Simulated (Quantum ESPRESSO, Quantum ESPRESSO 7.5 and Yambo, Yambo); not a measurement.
**A GW chain in Yambo: PtSeS (1T monolayer (Janus))**

Wanted: ground state, empty states, screening and self-energy for PtSeS (1T monolayer (Janus)).

Method: PBE and many-body steps on it, plane waves, in Quantum ESPRESSO 7.5 and Yambo 5.3.0.

Most raw output is cut from this account.

### 1. The starting structure

The cell holds 3 atoms: 1 Pt, 1 S and 1 Se. Its edges and angles: a = 3.660 Å, b = 3.660 Å, c = 15.000 Å, α = 90.0°, β = 90.0°, γ = 120.0°. Vacuum lies along c.

Coordinates:

```cif
data_structure
_symmetry_space_group_name_H-M 'P 1'
_symmetry_Int_Tables_number 1
_cell_length_a 3.6600
_cell_length_b 3.6600
_cell_length_c 15.0000
_cell_angle_alpha 90.000
_cell_angle_beta 90.000
_cell_angle_gamma 120.000
_cell_volume 174.01
loop_
_atom_site_label
_atom_site_type_symbol
_atom_site_fract_x
_atom_site_fract_y
_atom_site_fract_z
_atom_site_occupancy
Pt1 Pt 0.00000 0.00000 0.50291 1
S2 S 0.33333 0.66667 0.58319 1
Se3 Se 0.66667 0.33333 0.41391 1
```

The structure was relaxed with PBE. The runs that relaxed it are not among those shown. Spin-orbit coupling is left out unless a step names it.

### 2. Ground state

This step: Quantum ESPRESSO 7.5; DFT, PBE, plane waves, norm-conserving pseudopotentials.

The ground-state density comes first.

pw.in

```
&control
  calculation = 'scf'
  prefix = 'x'
  outdir = 'o'
  pseudo_dir = 'pseudo'
/
&system
  ibrav = 0
  nat = 3
  ntyp = 3
  ecutwfc = 104.0
  nbnd = 29
  force_symmorphic = .true.
/
&electrons
  conv_thr = 1e-10
  electron_maxstep = 80
  mixing_beta = 0.5
/
ATOMIC_SPECIES
  Pt 195.08 Pt.upf
  S 32.06 S.upf
  Se 78.971 Se.upf
CELL_PARAMETERS angstrom
  3.6599957729 0.0000000003 0.0000000000
  -1.8299978867 3.1696493169 0.0000000000
  0.0000000000 0.0000000000 15.0000000000
ATOMIC_POSITIONS crystal
  Pt 0.0000000000 0.0000000000 0.5029060176
  S 0.3333333333 0.6666666667 0.5831882860
  Se 0.6666666667 0.3333333333 0.4139056965
K_POINTS automatic
  9 9 1 0 0 0
```

Command:

```bash
> OMP_NUM_THREADS=1 mpirun -n 4 pw.x -nk 4 -in pw.in > pw.out
```

Wall time 43 s (4 MPI ranks of Arm Neoverse V1, shared host); peak memory 0.85 GiB; 2.8 min of CPU time.

This step gave:

| Quantity | Value |
| --- | --- |
| total energy | -13059.6148 eV |
| gap | 1.505 eV |
| k of the valence top | 0.1111, 0.1111, 0 |
| k of the conduction bottom | 0, 0.2222, 0 |
| least direct gap | 1.597 eV |

The gap is indirect, with the least direct gap 0.09 eV higher.

### 3. Bands along the symmetry lines

The cheap functional maps the bands first; the places of the edges decide which points the dearer methods must see.

pw.in

```
&control
  calculation = 'bands'
  prefix = 'x'
  outdir = 'o'
  pseudo_dir = 'pseudo'
/
&system
  ibrav = 0
  nat = 3
  ntyp = 3
  ecutwfc = 104.0
  nbnd = 30
  force_symmorphic = .true.
/
&electrons
  conv_thr = 1e-9
  electron_maxstep = 80
  diago_full_acc = .true.
  diago_thr_init = 5e-6
/
ATOMIC_SPECIES
  Pt 195.08 Pt.upf
  S 32.06 S.upf
  Se 78.971 Se.upf
CELL_PARAMETERS angstrom
  3.6599957729 0.0000000003 0.0000000000
  -1.8299978867 3.1696493169 0.0000000000
  0.0000000000 0.0000000000 15.0000000000
ATOMIC_POSITIONS crystal
  Pt 0.0000000000 0.0000000000 0.5029060176
  S 0.3333333333 0.6666666667 0.5831882860
  Se 0.6666666667 0.3333333333 0.4139056965
K_POINTS crystal
  25
  0.00000000 0.00000000 0.00000000 1
  0.06250000 0.00000000 0.00000000 1
  0.12500000 0.00000000 0.00000000 1
  0.18750000 0.00000000 0.00000000 1
  0.25000000 0.00000000 0.00000000 1
  0.31250000 0.00000000 0.00000000 1
  0.37500000 0.00000000 0.00000000 1
  0.43750000 0.00000000 0.00000000 1
  0.50000000 0.00000000 0.00000000 1
  0.47916667 0.04166667 0.00000000 1
  0.45833333 0.08333333 0.00000000 1
  0.43750000 0.12500000 0.00000000 1
  0.41666666 0.16666666 0.00000000 1
  0.39583333 0.20833333 0.00000000 1
  0.37500000 0.25000000 0.00000000 1
  0.35416666 0.29166666 0.00000000 1
  0.33333333 0.33333333 0.00000000 1
  0.29166666 0.29166666 0.00000000 1
  0.25000000 0.25000000 0.00000000 1
  0.20833333 0.20833333 0.00000000 1
  0.16666666 0.16666666 0.00000000 1
  0.12500000 0.12500000 0.00000000 1
  0.08333333 0.08333333 0.00000000 1
  0.04166667 0.04166667 0.00000000 1
  0.00000000 0.00000000 0.00000000 1
```

Wall time 25 s (4 MPI ranks); peak memory 0.65 GiB; 1.7 min of CPU time.

Numbers from this step:

| Property | Result |
| --- | --- |
| gap | 1.502 eV |
| k of the valence top | 0.125, 0.125, 0 |
| k of the conduction bottom | 0.25, 0, 0 |
| least direct gap | 1.672 eV |

The gap is 1.502 eV, −0.003 eV from the run before at this level.

The electronic bands at the labelled points (eV, zero at the top of the highest filled band):

```
  point  band 21  band 22  band 23  band 24  band 25  band 26  band 27  band 28
      Γ    -1.16    -0.57    -0.18    -0.18     3.02     3.02     4.64     5.54
halfway    -2.14    -0.60    -0.43    -0.17     1.50     2.60     5.71     5.97
      M    -2.26    -1.91    -1.88    -1.34     2.50     2.77     5.01     6.43
halfway    -2.42    -2.15    -1.26    -0.83     2.00     2.39     5.74     7.51
      K    -2.63    -2.12    -1.02    -0.76     1.66     2.14     6.35     8.38
halfway    -2.18    -0.88    -0.67    -0.02     1.83     1.94     6.13     6.55
      Γ    -1.16    -0.57    -0.18    -0.18     3.02     3.02     4.64     5.54
```

### 4. Empty states on the mesh, 6×6×1 mesh, 255 bands

The sums over transitions need many empty states on a uniform mesh; this step solves for them.

pw.in

```
&control
  calculation = 'nscf'
  prefix = 'x'
  outdir = 'o'
  pseudo_dir = 'pseudo'
/
&system
  ibrav = 0
  nat = 3
  ntyp = 3
  ecutwfc = 104.0
  nbnd = 255
  force_symmorphic = .true.
/
&electrons
  conv_thr = 1e-9
  electron_maxstep = 80
  diago_full_acc = .true.
  diago_thr_init = 5e-6
/
ATOMIC_SPECIES
  Pt 195.08 Pt.upf
  S 32.06 S.upf
  Se 78.971 Se.upf
CELL_PARAMETERS angstrom
  3.6599957729 0.0000000003 0.0000000000
  -1.8299978867 3.1696493169 0.0000000000
  0.0000000000 0.0000000000 15.0000000000
ATOMIC_POSITIONS crystal
  Pt 0.0000000000 0.0000000000 0.5029060176
  S 0.3333333333 0.6666666667 0.5831882860
  Se 0.6666666667 0.3333333333 0.4139056965
K_POINTS automatic
  6 6 1 0 0 0
```

Wall time 2.3 min (4 MPI ranks); peak memory 2.1 GiB; 9 min of CPU time.

Numbers from this step:

| Property | Result |
| --- | --- |
| gap | 1.684 eV |
| k of the valence top | 0.1667, 0.1667, 0 |
| k of the conduction bottom | 0.3333, 0.3333, 0 |
| least direct gap | 1.805 eV |
| k points computed | 7 |
| lowest point of the top converged band, above the valence top | 67.6312 eV |

On this mesh the gap is 1.684 eV. The earlier step found 1.505 eV, so this mesh misses an edge.

### 5. Conversion and set-up

This step: Yambo 5.3.0; conversion and set-up on PBE, plane waves, norm-conserving pseudopotentials.

The states are converted to the many-body program's format and the q mesh is built.

Command:

```bash
> (cd o/x.save; p2y > p2y.log; mv SAVE ../..); yambo > setup.log
```

### 6. Screening and self-energy, 6×6×1 mesh, 131 bands, screening to 108.8 eV

Now the one-shot GW correction: screening in the RPA, then the self-energy of the levels asked for.

This step: G0W0 on PBE, plane waves, norm-conserving pseudopotentials.

gw2.in

```
HF_and_locXC
gw0
dyson
ppa
em1d
rim_cut
rim_w
RandQpts= 3000000
RandGvec= 100 RL
CUTGeo= "slab z"
RandGvecW= 9 RL
EXXRLvcs= 104 Ry
VXCRLvcs= 416 Ry
Chimod= "HARTREE"
% BndsRnXp
 1 | 131 |
%
NGsBlkXp= 8 Ry
% LongDrXp
 1 | 1 | 0 |
%
% GbndRnge
 1 | 131 |
%
DysSolver= "n"
ExtendOut
PPAPntXp= 27.21138 eV
% QPkrange
 5 | 5 | 23 | 26 |
 7 | 7 | 23 | 26 |
 2 | 2 | 23 | 26 |
 1 | 1 | 23 | 26 |
%
```

Command:

```bash
> OMP_NUM_THREADS=1 mpirun -n 4 yambo -F gw2.in -J gw2 -C gw2 > gw2.log
```

This step gave:

```yaml
g0w0_gap_on_the_mesh: 2.894 eV
starting_gap_on_the_mesh: 1.684 eV
k_of_the_valence_top: 0, 0.1667, 0
k_of_the_conduction_bottom: 0.3333, 0.3333, 0
least_direct_g0w0_gap_on_the_computed_points: 2.987 eV
z_at_the_valence_top: 0.7404
z_at_the_conduction_bottom: 0.7457
```

The gap on the mesh goes from 1.68 eV to 2.89 eV, a correction of +1.21 eV. The start differs from the 1.50 eV found before because the two sample other k points.

Limits: finite bands, cutoff and mesh; no spin polarisation; d states lean on the start; no spin-orbit coupling. v1 is the top filled band, c1 the lowest empty one. The levels before and after the correction (eV, zero at the valence-band top of each column):

```
           conduction bottom  valence top
Kohn-Sham               1.68         0.00
     G0W0               2.89         0.00
```

```
                        level  energy (eV)
Kohn-Sham      (0 0.167 0) v2       -0.169
Kohn-Sham      (0 0.167 0) v1       -0.005
Kohn-Sham      (0 0.167 0) c1        1.800
Kohn-Sham      (0 0.167 0) c2        2.716
Kohn-Sham  (0.333 0.333 0) v2       -0.996
Kohn-Sham  (0.333 0.333 0) v1       -0.735
Kohn-Sham  (0.333 0.333 0) c1        1.684
Kohn-Sham  (0.333 0.333 0) c2        2.156
     G0W0      (0 0.167 0) v2       -0.157
     G0W0      (0 0.167 0) v1        0.000
     G0W0      (0 0.167 0) c1        2.987
     G0W0      (0 0.167 0) c2        4.026
     G0W0  (0.333 0.333 0) v2       -0.818
     G0W0  (0.333 0.333 0) v1       -0.575
     G0W0  (0.333 0.333 0) c1        2.894
     G0W0  (0.333 0.333 0) c2        3.422
```

### 7. Where the time went

Times are wall times on the hardware named with each run, good to a factor of about two.

```
                          step     time  memory (GiB)
                  ground state     43 s          0.85
bands along the symmetry lines     25 s          0.65
      empty states on the mesh  2.3 min           2.1
```

### 8. Results

| Quantity | Value |
| --- | --- |
| PBE gap | 1.50 eV, indirect |
| G0W0 gap on the mesh | 2.89 eV |
| G0W0 gap over the zone (rigid shift) | 2.71 eV |
| GW settings | 6×6×1 mesh, 131 bands, screening to 108.8 eV, Godby-Needs plasmon pole |
| known limits | not at the basis limit; no spin polarisation; d states lean on the start; no spin-orbit coupling |

In words: G0W0 moves the gap on the mesh from 1.68 eV to 2.89 eV (+1.21 eV), with Z of 0.74 and 0.75 at the edges. The mesh misses the band edges by 0.18 eV in all; a rigid shift gives 2.71 eV for the zone. The dearest step here is «screening and self-energy». Bands and cutoff are finite, so the gap is not at the basis limit. The miss can reach some tenths of an eV and take either sign; the mesh is an error of its own. A denser mesh or path gives a starting gap of 1.50 eV: the GW mesh misses a band edge, so its gaps are not the fundamental one. The runs have no spin polarisation. For a closed low-spin shell that is the natural state; where a d or f shell is open it is a constraint, and the gap is then not the crystal's own. With d states at the gap, one-shot GW leans hard on its start. The many-body steps are scalar-relativistic: spin-orbit coupling is not in them.

[Paths, hosts, dates, memory and timing lines, banners, echoed tables and standing remarks are left out of the program output.]

[Logs are printed without paths, hosts, clocks, repeated set-up lines and the standing remarks that a program may print on its own settings, such as how far it seeks lower states.]

[Runs of the session that timed out or met a known fault of the program may be left out.]

[Hosts, paths, dates, database ids (printed as entryN), source tags and the programs' standing remarks are cut or masked in the printed files.]
